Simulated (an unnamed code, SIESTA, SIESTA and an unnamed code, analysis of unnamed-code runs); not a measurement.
# Levels of V_H in MgH2 (P4_2/mnm), rung by rung (SIESTA and the unnamed code)

We place the charge-transition levels of V_H in MgH2 (P4_2/mnm) with atom-centred orbitals, then repeat the energies at other levels of method to see what holds. Model: a cell of 72 host atoms with 1 H taken out.

Method: SIESTA numerical-orbital DFT, PBEsol, DZP basis, PseudoDojo 0.4.1 potentials converted to PSML; charged supercells in a uniform background, point-charge correction with alignment at far sites, in SIESTA and the unnamed code.

Most raw output is cut from this account.

**1. Set-up**

The cell holds 71 atoms: 24 Mg and 47 H. Its edges and angles: a = 8.701 Å, b = 8.701 Å, c = 9.270 Å, α = 90.0°, β = 90.0°, γ = 90.0°. It derives from MgH2 (space group P4_2/mnm). Nearest the centre at fractional (0.403, 0.597, 0.500): Mg25 at 1.88 Å, Mg67 at 1.95 Å, Mg61 at 1.95 Å, H47 at 2.39 Å, H15 at 2.71 Å, H9 at 2.71 Å, H34 at 2.71 Å, H28 at 2.71 Å.

Coordinates:

```xyz
71
Lattice="8.7014 0.0000 0.0000 0.0000 8.7014 0.0000 0.0000 0.0000 9.2698" Properties=species:S:1:pos:R:3 pbc="T T T"
Mg    2.1753    2.1753    1.5450
Mg    0.0000    0.0000    0.0000
H     3.0200    3.0200    0.0000
H     3.5060    0.8447    1.5450
H     1.3307    1.3307    0.0000
H     0.8447    3.5060    1.5450
Mg    2.1753    2.1753    4.6349
Mg    0.0000    0.0000    3.0899
H     3.0200    3.0200    3.0899
H     3.5060    0.8447    4.6349
H     1.3307    1.3307    3.0899
H     0.8447    3.5060    4.6349
Mg    2.1753    2.1753    7.7248
Mg    0.0000    0.0000    6.1798
H     3.0200    3.0200    6.1798
H     3.5060    0.8447    7.7248
H     1.3307    1.3307    6.1798
H     0.8447    3.5060    7.7248
Mg    2.1753    6.5260    1.5450
Mg    0.0000    4.3507    0.0000
H     3.0200    7.3707    0.0000
H     3.5060    5.1954    1.5450
H     1.3307    5.6814    0.0000
H     0.8447    7.8567    1.5450
Mg    2.1753    6.5260    4.6349
Mg    0.0000    4.3507    3.0899
H     3.0200    7.3707    3.0899
H     1.3307    5.6814    3.0899
H     0.8447    7.8567    4.6349
Mg    2.1753    6.5260    7.7248
Mg    0.0000    4.3507    6.1798
H     3.0200    7.3707    6.1798
H     3.5060    5.1954    7.7248
H     1.3307    5.6814    6.1798
H     0.8447    7.8567    7.7248
Mg    6.5260    2.1753    1.5450
Mg    4.3507    0.0000    0.0000
H     7.3707    3.0200    0.0000
H     7.8567    0.8447    1.5450
H     5.6814    1.3307    0.0000
H     5.1954    3.5060    1.5450
Mg    6.5260    2.1753    4.6349
Mg    4.3507    0.0000    3.0899
H     7.3707    3.0200    3.0899
H     7.8567    0.8447    4.6349
H     5.6814    1.3307    3.0899
H     5.1954    3.5060    4.6349
Mg    6.5260    2.1753    7.7248
Mg    4.3507    0.0000    6.1798
H     7.3707    3.0200    6.1798
H     7.8567    0.8447    7.7248
H     5.6814    1.3307    6.1798
H     5.1954    3.5060    7.7248
Mg    6.5260    6.5260    1.5450
Mg    4.3507    4.3507    0.0000
H     7.3707    7.3707    0.0000
H     7.8567    5.1954    1.5450
H     5.6814    5.6814    0.0000
H     5.1954    7.8567    1.5450
Mg    6.5260    6.5260    4.6349
Mg    4.3507    4.3507    3.0899
H     7.3707    7.3707    3.0899
H     7.8567    5.1954    4.6349
H     5.6814    5.6814    3.0899
H     5.1954    7.8567    4.6349
Mg    6.5260    6.5260    7.7248
Mg    4.3507    4.3507    6.1798
H     7.3707    7.3707    6.1798
H     7.8567    5.1954    7.7248
H     5.6814    5.6814    6.1798
H     5.1954    7.8567    7.7248
```

Screening for the image-charge correction: ε∞ = (4.16, 4.16, 4.21), ε0 = (11.89, 11.89, 8.50), computed on the host (DFPT, PBEsol (unnamed code)).

The cell's shortest repeat is 8.7 Å.

**2. The host's cell**

The cell is relaxed in the program that runs the defects, since a lattice taken from elsewhere would leave a stress that the defect's energy picks up.

Input file host.fdf:

```
SystemName                      MgH2
SystemLabel                     host
NumberOfSpecies                 2
NumberOfAtoms                   6
%block ChemicalSpeciesLabel
  1   12 Mg
  2    1 H
%endblock ChemicalSpeciesLabel
LatticeConstant                 1.0 Ang
%block LatticeVectors
     4.477185153     0.000000000     0.000000000
     0.000000000     4.477185153     0.000000000
     0.000000000     0.000000000     3.007740700
%endblock LatticeVectors
AtomicCoordinatesFormat         Fractional
%block AtomicCoordinatesAndAtomicSpecies
     0.500000000     0.500000000     0.500000000  1
     0.000000000     0.000000000     0.000000000  1
     0.695543750     0.695543750     0.000000000  2
     0.804456250     0.195543750     0.500000000  2
     0.304456250     0.304456250     0.000000000  2
     0.195543750     0.804456250     0.500000000  2
%endblock AtomicCoordinatesAndAtomicSpecies
%block kgrid.MonkhorstPack
    5   0   0  0.00
    0   5   0  0.00
    0   0   7  0.00
%endblock kgrid.MonkhorstPack
XC.Functional                   GGA
XC.Authors                      PBEsol
PAO.BasisSize                   DZP
PAO.EnergyShift                 0.02 Ry
Mesh.Cutoff                     300 Ry
OccupationFunction              FD
ElectronicTemperature           0.01 eV
MaxSCFIterations                150
SCF.MustConverge                true
SCF.Mixer.Method                Pulay
SCF.Mixer.Weight                0.2
SCF.Mixer.History               10
SCF.DM.Tolerance                1.0e-4
SCF.H.Tolerance                 1.0e-3 eV
WriteForces                     true
Charge.Mulliken                 end
Diag.ParallelOverK              true
MD.TypeOfRun                    Broyden
MD.Steps                        90
MD.MaxForceTol                  0.01 eV/Ang
MD.MaxDispl                     0.15 Ang
WriteCoorStep                   true
AtomCoorFormatOut               Fractional
MD.VariableCell                 true
MD.MaxStressTol                 0.1 GPa
```

Launch:

```bash
$ OMP_NUM_THREADS=1 mpirun -n 4 siesta host.fdf > host.out
```

Elapsed: 8.8 s, on 4 MPI ranks of Arm Neoverse V1, shared host; peak memory 0.65 GiB.

The volume went from 60.29 to 58.49 Å³ (-3.0 %) in 10 steps.

The relaxation ends with a largest force of 4.5e-4 eV/Å.

**3. Is the host at rest in this supercell?**

The defect-free supercell is relaxed from atoms displaced by 0.05 Å at random. If the crystal tilts or distorts on its own, that energy would otherwise be counted to the defect.

Input file host.fdf:

```
SystemName                      MgH2
SystemLabel                     host
NumberOfSpecies                 2
NumberOfAtoms                   72
%block ChemicalSpeciesLabel
  1   12 Mg
  2    1 H
%endblock ChemicalSpeciesLabel
LatticeConstant                 1.0 Ang
%block LatticeVectors
     8.701382000     0.000000000     0.000000000
     0.000000000     8.701382000     0.000000000
     0.000000000     0.000000000     9.269766000
%endblock LatticeVectors
AtomicCoordinatesFormat         Fractional
%block AtomicCoordinatesAndAtomicSpecies
     0.254393169     0.246402907     0.165837179  1
     0.000518701    -0.004382992     0.003453962  1
     0.347467832     0.352604985    -0.001413026  2
     0.405989427     0.099906519     0.170375536  2
[... 62 atom lines left out ...]
     0.749226480     0.750634565     0.838644809  1
     0.496633522     0.501816456     0.662641661  1
     0.850618137     0.845327560     0.662750410  2
     0.903275110     0.602232759     0.830981218  2
     0.653096373     0.648083856     0.669565624  2
     0.600127233     0.898060852     0.833207225  2
%endblock AtomicCoordinatesAndAtomicSpecies
%block kgrid.MonkhorstPack
    1   0   0  0.25
    0   1   0  0.25
    0   0   1  0.25
%endblock kgrid.MonkhorstPack
XC.Functional                   GGA
XC.Authors                      PBEsol
PAO.BasisSize                   DZP
PAO.EnergyShift                 0.02 Ry
Mesh.Cutoff                     300 Ry
OccupationFunction              FD
ElectronicTemperature           0.01 eV
MaxSCFIterations                150
SCF.MustConverge                true
SCF.Mixer.Method                Pulay
SCF.Mixer.Weight                0.2
SCF.Mixer.History               10
SCF.DM.Tolerance                3.0e-4
SCF.H.Tolerance                 3.0e-3 eV
WriteForces                     true
Charge.Mulliken                 end
MD.TypeOfRun                    Broyden
MD.Steps                        90
MD.MaxForceTol                  0.02 eV/Ang
MD.MaxDispl                     0.15 Ang
WriteCoorStep                   true
AtomCoorFormatOut               Fractional
```

It took 80 s on 4 MPI ranks; peak memory 0.95 GiB; 5.3 min of CPU time.

After 10 steps the atoms stand at most 0.03 Å from their symmetric sites, so the symmetric structure holds.

**4. Band edges**

Levels are counted from the valence top, which comes from the unit cell, dense mesh; the energy of the host comes from the defect-free supercell at the defects' own k-points, so that the host's part of the sampling error cancels.

Input file host.fdf:

```
SystemName                      MgH2
SystemLabel                     host
NumberOfSpecies                 2
NumberOfAtoms                   6
%block ChemicalSpeciesLabel
  1   12 Mg
  2    1 H
%endblock ChemicalSpeciesLabel
LatticeConstant                 1.0 Ang
%block LatticeVectors
     4.350691000     0.000000000     0.000000000
     0.000000000     4.350691000     0.000000000
     0.000000000     0.000000000     3.089922000
%endblock LatticeVectors
AtomicCoordinatesFormat         Fractional
%block AtomicCoordinatesAndAtomicSpecies
     0.500000115     0.499999885     0.500000000  1
     0.000000000     0.000000000     0.000000000  1
     0.694146976     0.694146976     0.000000000  2
     0.805853139     0.194146861     0.500000000  2
     0.305853254     0.305853254     0.000000000  2
     0.194146861     0.805853139     0.500000000  2
%endblock AtomicCoordinatesAndAtomicSpecies
%block kgrid.MonkhorstPack
    8   0   0  0.00
    0   8   0  0.00
    0   0  10  0.00
%endblock kgrid.MonkhorstPack
XC.Functional                   GGA
XC.Authors                      PBEsol
PAO.BasisSize                   DZP
PAO.EnergyShift                 0.02 Ry
Mesh.Cutoff                     300 Ry
OccupationFunction              FD
ElectronicTemperature           0.01 eV
MaxSCFIterations                150
SCF.MustConverge                true
SCF.Mixer.Method                Pulay
SCF.Mixer.Weight                0.2
SCF.Mixer.History               10
SCF.DM.Tolerance                1.0e-4
SCF.H.Tolerance                 1.0e-3 eV
WriteForces                     true
Charge.Mulliken                 end
```

Launch:

```bash
$ OMP_NUM_THREADS=1 siesta host.fdf > host.out
```

The job ended after 7.5 s (1 MPI rank; peak memory 0.18 GiB).

The gap at this level is 3.23 eV.

Test of the sampling: at one point at (¼, ¼, ¼) the host's energy lies under 1 meV an atom below its value on the primitive cell's dense mesh, close enough for the relaxations.

**5. Relaxing each charge state**

Each state starts from the atoms near the defect displaced at random, so that no symmetry of the ideal site is imposed. An odd electron count needs spin polarisation, and the total moment is held fixed to keep the state apart from its neighbours in spin. Basis functions without a nucleus stand at the vacant site, for electrons that may collect there. Charge 0 is shown in full.

Input file defect.fdf:

```
SystemName                      Mg24H47
SystemLabel                     defect
NumberOfSpecies                 3
NumberOfAtoms                   72
%block ChemicalSpeciesLabel
  1   12 Mg
  2    1 H
  3   -1 H_ghost
%endblock ChemicalSpeciesLabel
LatticeConstant                 1.0 Ang
%block LatticeVectors
     8.701382000     0.000000000     0.000000000
     0.000000000     8.701382000     0.000000000
     0.000000000     0.000000000     9.269766000
%endblock LatticeVectors
AtomicCoordinatesFormat         Fractional
%block AtomicCoordinatesAndAtomicSpecies
     0.250000057     0.249999943     0.166666667  1
     0.000000000     0.000000000     0.000000000  1
     0.347073488     0.347073488     0.000000000  2
     0.402926570     0.097073430     0.166666667  2
     0.152926627     0.152926627     0.000000000  2
     0.098413554     0.412019908     0.166863186  2
     0.246896834     0.243376716     0.494770979  1
     0.000000000     0.000000000     0.333333333  1
     0.343505148     0.351777197     0.339948935  2
     0.406486773     0.097985867     0.507910661  2
     0.152926627     0.152926627     0.333333333  2
     0.097027211     0.410863277     0.504356052  2
     0.250000057     0.249999943     0.833333333  1
     0.000000000     0.000000000     0.666666667  1
     0.347974121     0.337942868     0.667221376  2
     0.402926570     0.097073430     0.833333333  2
     0.152926627     0.152926627     0.666666667  2
     0.093798845     0.411476812     0.832548532  2
     0.258866866     0.748858616     0.164652179  1
     0.000000000     0.500000000     0.000000000  1
     0.347073488     0.847073488     0.000000000  2
     0.407119041     0.600811637     0.173498944  2
     0.152926627     0.652926627     0.000000000  2
     0.097073430     0.902926570     0.166666667  2
     0.244558174     0.747918744     0.493323911  1
    -0.007375750     0.499979015     0.338485541  1
     0.341400114     0.851706913     0.338548969  2
     0.154908999     0.656549649     0.325622829  2
     0.090170391     0.906725603     0.495552979  2
     0.257824252     0.748726705     0.837704963  1
     0.000235557     0.491184472     0.664226169  1
     0.344336719     0.840440160     0.672062070  2
     0.404042045     0.593342228     0.841151079  2
     0.159393153     0.652385904     0.660552941  2
     0.097073430     0.902926570     0.833333333  2
     0.750000057     0.249999943     0.166666667  1
     0.500000000     0.000000000     0.000000000  1
     0.847073488     0.347073488     0.000000000  2
     0.902926570     0.097073430     0.166666667  2
     0.652926627     0.152926627     0.000000000  2
     0.599002433     0.396598366     0.172659659  2
     0.753534141     0.257083375     0.504389168  1
     0.505981754     0.004928324     0.337975675  1
     0.847073488     0.347073488     0.333333333  2
     0.902926570     0.097073430     0.500000000  2
     0.652926627     0.152926627     0.333333333  2
     0.596744892     0.401913265     0.491427915  2
     0.750000057     0.249999943     0.833333333  1
     0.494332815    -0.006204217     0.663164573  1
     0.847073488     0.347073488     0.666666667  2
     0.902926570     0.097073430     0.833333333  2
     0.652926627     0.152926627     0.666666667  2
     0.595793015     0.411402422     0.836453527  2
     0.750000057     0.749999943     0.166666667  1
     0.500000000     0.500000000     0.000000000  1
     0.847073488     0.847073488     0.000000000  2
     0.902926570     0.597073430     0.166666667  2
     0.652926627     0.652926627     0.000000000  2
     0.594125752     0.911445008     0.164967683  2
     0.743816264     0.753474404     0.494509108  1
     0.499985063     0.493831702     0.339732959  1
     0.847073488     0.847073488     0.333333333  2
     0.897937781     0.601609464     0.505866960  2
     0.645831295     0.652181635     0.338776877  2
     0.596606251     0.910581846     0.495240672  2
     0.750000057     0.749999943     0.833333333  1
     0.503672191     0.495732371     0.659843852  1
     0.847073488     0.847073488     0.666666667  2
     0.902926570     0.597073430     0.833333333  2
     0.647102105     0.648132670     0.671600028  2
     0.598077590     0.909258580     0.839519103  2
     0.402926570     0.597073430     0.500000000  3
%endblock AtomicCoordinatesAndAtomicSpecies
%block kgrid.MonkhorstPack
    1   0   0  0.25
    0   1   0  0.25
    0   0   1  0.25
%endblock kgrid.MonkhorstPack
XC.Functional                   GGA
XC.Authors                      PBEsol
PAO.BasisSize                   DZP
PAO.EnergyShift                 0.02 Ry
Mesh.Cutoff                     300 Ry
Spin                            polarized
%block DM.InitSpin
    15   0.200
    25   0.200
    47   0.200
    61   0.200
    67   0.200
%endblock DM.InitSpin
Spin.Fix                        true
Spin.Total                      1.0
OccupationFunction              FD
ElectronicTemperature           0.01 eV
MaxSCFIterations                150
SCF.MustConverge                true
SCF.Mixer.Method                Pulay
SCF.Mixer.Weight                0.1
SCF.Mixer.History               10
SCF.DM.Tolerance                3.0e-4
SCF.H.Tolerance                 3.0e-3 eV
WriteForces                     true
Charge.Mulliken                 end
SaveRho                         true
SaveElectrostaticPotential      true
Charge.Hirshfeld                end
Charge.Voronoi                  end
MD.TypeOfRun                    Broyden
MD.Steps                        90
MD.MaxForceTol                  0.03 eV/Ang
MD.MaxDispl                     0.15 Ang
WriteCoorStep                   true
AtomCoorFormatOut               Fractional
%block Geometry.Constraints
  atom [72]
%endblock Geometry.Constraints
```

Launch:

```bash
$ OMP_NUM_THREADS=1 siesta defect.fdf > defect.out
```

Run time: 7.6 min. Hardware: 1 MPI rank; peak memory 0.54 GiB.

The steps and moves of this run count from the displaced start.

The steps of the relaxation:

```tsv
step	energy less that of the first step (eV)	largest force (eV/Å)
0	0.0000	0.8523
1	-0.1564	0.6698
2	-0.4530	0.2340
3	-0.4925	0.2042
4	-0.5333	0.1196
5	-0.5456	0.0930
6	-0.5610	0.0585
7	-0.5645	0.0495
8	-0.5686	0.0393
9	-0.5697	0.0360
10	-0.5715	0.0328
```

The atoms that moved most (Å):

```tsv
atom	dx	dy	dz	length
Mg67	-0.040	0.041	0.083	0.101
Mg25	0.075	-0.010	0.065	0.100
H47	-0.026	0.037	0.088	0.099
H29	0.065	-0.054	0.047	0.096
Mg61	-0.009	0.061	-0.064	0.088
Mg49	0.049	0.058	0.046	0.088
Mg31	-0.004	0.077	0.035	0.085
Mg7	0.020	0.062	0.052	0.083
```

The atoms nearest to the centre after the run:

```tsv
atom	distance (Å)
Mg25	1.841
Mg61	1.950
Mg67	1.964
H47	2.350
H9	2.692
H64	2.693
H32	2.694
H34	2.694
H70	2.697
H28	2.710
H15	2.722
H27	2.725
```

Energies on the run's own zero. States near gap, by row:

```tsv
spin	k	band	energy (eV)	filled by count
up	0	140	-5.969	1
up	0	141	-5.909	1
up	0	142	-5.878	1
up	0	143	-5.593	1
up	0	144	-3.506	1
up	0	145	-2.087	0
up	0	146	-1.286	0
up	0	147	-1.216	0
up	0	148	-1.067	0
down	0	139	-5.975	1
down	0	140	-5.96	1
down	0	141	-5.897	1
down	0	142	-5.865	1
down	0	143	-5.574	1
down	0	144	-2.434	0
down	0	145	-2.049	0
down	0	146	-1.252	0
down	0	147	-1.164	0
```

Spin density in the ab plane at fractional z = 0.500, through the centre, with atoms of Mg and H within 0.45 Å of it.

Values in e/Å³, 13 rows by 16 columns, each cell a mean:
```
0.000 0.000 0.000 0.000 0.000 0.000 0.000 0.000 0.000 0.001 0.001 0.000 0.000 0.000 0.000 0.000
0.000 0.000 0.000 0.000 0.000 0.000 0.001 0.001 0.000 0.000 0.001 0.000 0.000 0.000 0.000 0.000
0.000 0.000 0.000 0.002 0.003 0.005 0.011 0.009 0.004 0.001 0.000 0.000 0.000 0.000 0.000 0.000
0.000 0.000 0.000 0.001 0.027 0.023 0.042 0.034 0.018 0.005 0.000 0.000 0.000 0.000 0.000 0.000
0.000 0.000 0.001 0.009 0.028 0.060 0.077 0.062 0.033 0.011 0.001 0.000 0.000 0.001 0.002 0.001
0.000 0.000 0.001 0.011 0.034 0.061 0.078 0.066 0.034 0.010 0.001 0.000 0.000 0.001 0.003 0.002
0.000 0.000 0.000 0.005 0.017 0.033 0.042 0.035 0.014 0.001 0.001 0.002 0.001 0.000 0.000 0.000
0.001 0.002 0.000 0.001 0.004 0.008 0.010 0.007 0.000 0.012 0.016 0.006 0.002 0.000 0.000 0.000
0.001 0.001 0.000 0.000 0.000 0.000 0.000 0.000 0.002 0.012 0.013 0.005 0.001 0.000 0.000 0.000
0.000 0.000 0.000 0.000 0.000 0.000 0.000 0.000 0.002 0.004 0.004 0.002 0.002 0.000 0.000 0.000
0.000 0.000 0.000 0.000 0.000 0.000 0.001 0.000 0.000 0.001 0.001 0.000 0.000 0.000 0.000 0.000
0.000 0.000 0.000 0.000 0.000 0.001 0.004 0.001 0.000 0.000 0.000 0.000 0.000 0.000 0.000 0.000
0.000 0.000 0.000 0.000 0.000 0.001 0.002 0.001 0.000 0.000 0.000 0.000 0.000 0.000 0.000 0.000
```
Columns run along a (8.7 Å), rows up along b (8.7 Å). Atoms in or near the plane, at fractional coordinates: Mg at (0.25, 0.25), H at (0.40, 0.10), H at (0.10, 0.40), Mg at (0.25, 0.75), H at (0.10, 0.90), Mg at (0.75, 0.25), H at (0.90, 0.10), H at (0.59, 0.41), Mg at (0.75, 0.75), H at (0.90, 0.60), H at (0.60, 0.91).

Electrostatic potential energy in the ab plane at fractional z = 0.500, through the centre, with atoms of Mg and H within 0.45 Å of it. With pseudopotentials it is smooth inside the atoms' cores, unlike the true potential.

Ten even steps from '0' (-54 eV) to '9' (0 eV), each cell a mean:
```
999999999999998999999999
985799999999984799999999
984799899999985788899999
998887778999998887678999
999873147899999862147999
999850016899999840016899
999850026899999850037899
999875468999999875568999
999988889999999988888779
999999999999999999998459
999999999999999999999889
999999999999999999999999
998999999999998999999999
974799999999974799999999
984798899999974798899999
998887678999998887678999
999862147999999862147999
999840016899999840016899
999850037899999850027899
999875568899999875468999
999988888779999988888779
999999998458999999998448
999999999889999999999889
999999999999999999999999
```
Columns run along a (8.7 Å; values clipped at the 3rd and 97th percentile), rows up along b (8.7 Å). Atoms in or near the plane, at fractional coordinates: Mg at (0.25, 0.25), H at (0.40, 0.10), H at (0.10, 0.40), Mg at (0.25, 0.75), H at (0.10, 0.90), Mg at (0.75, 0.25), H at (0.90, 0.10), H at (0.59, 0.41), Mg at (0.75, 0.75), H at (0.90, 0.60), H at (0.60, 0.91).

The states that were run, at one point at (¼, ¼, ¼), on 1 MPI rank of Arm Neoverse V1, shared host:

```tsv
charge	moment (μB)	outcome	structures computed	largest displacement of a host atom from its site (Å)	lowest empty less highest filled level (eV)	time
−1	0	converged	13	0.28	1.24	6.3 min
0	1	converged	11	0.04	1.07	7.6 min
+1	0	converged	16	0.25	3.21	7.7 min
```

Against the host's sites the lattice moves most at charge −1 (0.28 Å); the smallest move among the states is 0.04 Å.

(Part 1 of 2 ends here.)

[Logs are printed without paths, hosts, clocks, repeated set-up lines and the standing remarks that a program may print on its own settings, such as how far it seeks lower states.]

[Hosts, paths, dates, database ids (printed as entryN), source tags and the programs' standing remarks are cut or masked in the printed files.]

[For some hosts the program warned that the k-mesh of the response run may be too coarse for force constants and the static dielectric constant; such warnings are not shown here.]

[Charge tables in the logs are Mulliken or Hirshfeld populations, whose sizes and signs can differ; where basis functions stand at a vacancy, SIESTA counts their charge against the missing atom's valence.]

[In relaxation paths of CP2K, step 0 can be the structure after the first move, since the trajectory file begins there, and the last row can be the final structure solved once more.]
